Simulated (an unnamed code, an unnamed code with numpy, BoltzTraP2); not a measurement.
## RbCuBr2 (invented, started as alpha-NaFeO2): Seebeck coefficient, 600 K against p-type doping, fitted and tested on a withheld row

System: RbCuBr2 (invented, started as alpha-NaFeO2), 1 Rb, 1 Cu and 2 Br in the cell, space group R-3m. Cell as run: a = 7.740, b = 7.740, c = 7.740 Å, angles 31.9, 31.9, 31.9°, 4 atoms. From the study “RbCuBr2 (invented, started as alpha-NaFeO2): band edges, effective masses and transport”.

Method: DFT PBE, scalar-relativistic, plane waves, PAW (unnamed code). Settings shared by all rows: cutoff 420 eV. Semilocal functionals usually give gaps that are too small, and light masses that are too light along with them. Spin–orbit coupling is left out, which can shift and split bands of the heavier elements. The structure was built on a prototype and is not known to exist; its stability against other structures was not tested.

Boltzmann transport in rigid bands with a constant relaxation time, without phonon drag. Mean of the diagonal.

Results; the value marked ? is withheld:

```
p-type doping (cm⁻³)  Seebeck coefficient, 600 K (μV/K)
            1.000e17                              711.9
            1.000e18                              842.6
            3.000e18                              752.0
            1.000e19                              648.7
            3.000e19                              554.2
            1.000e20                              450.6
            3.000e20                              356.6
            1.000e21                                  ?
```

Q: What Seebeck coefficient, 600 K should the row at p-type doping = 1.000e21 cm⁻³ hold? Fit a suitable law to the other rows.

**Law.** For a non-degenerate semiconductor the Seebeck coefficient moves by (k/e) ln 10 = 198 μV/K for each decade of carriers, a straight line in log10 n. Only rows with |S| over 200 μV/K (a picked bound, near the onset of degeneracy) and past any maximum of |S| are used. In symbols, S = c0 + c1 log10 n, with Seebeck coefficient, 600 K in μV/K.

**Fit.** Least squares on 5 rows: the means are 19.4862 for log10 n and 552.42 for the value; the sums about the means are Sxx = 2.50063 and Sxy = -494.577. So c1 = Sxy/Sxx = -197.781 and c0 = 552.42 − c1 × 19.4862 = 4406.42.

```
p-type doping (cm⁻³)  log10 n  computed     fit  computed − fit
            3.000e18   18.477     752.0  752.02           -0.02
            1.000e19       19     648.7  648.58            0.12
            3.000e19   19.477     554.2  554.24           -0.04
            1.000e20       20     450.6  450.80           -0.20
            3.000e20   20.477     356.6  356.46            0.14
```

The slope is -198 μV/K a decade, 100 % of the non-degenerate 198.

**Prediction.** At p-type doping = 1.000e21 cm⁻³, log10 n = 21, so the law predicts 253.02 μV/K. The computed value is 254.7 μV/K, 1.68 above the prediction (0.7 % of it). The row lies beyond the fitted rows, so this is an extrapolation. The miss is 14 times the rms residual of the fit, 0.12.

Wall times in the study that this comes from, which may hold more runs than are used here (unnamed code, PBE, RbCuBr2, 4 atoms, cutoff 420 eV), all on 2 threads of Intel Xeon 6975P-C (Granite Rapids), shared host:

| run | k-mesh | dense mesh | runs | wall time |
| --- | --- | --- | --- | --- |
| SCF | 6×6×6 | – | 1 | 1.5 s |
| cell relaxation | 6×6×6 | – | 1 | 9.8 s |
| cell relaxation | 9×9×9 | – | 2 | 8.3 to 25 s each |
| SCF, dense-mesh levels and bands, from a saved state | 9×9×9 | 18×18×18 | 1 | 19 s |
| SCF and states at listed k-points, from a saved state | 9×9×9 | – | 1 | 7.7 s |

[Launcher and loader lines and one remark on files are left out of these logs.]

[Logs are printed without paths, hosts, clocks, repeated set-up lines and the standing remarks that a program may print on its own settings, such as how far it seeks lower states.]

[Hosts, paths, dates, database ids (printed as entryN), source tags and the programs' standing remarks are cut or masked in the printed files.]
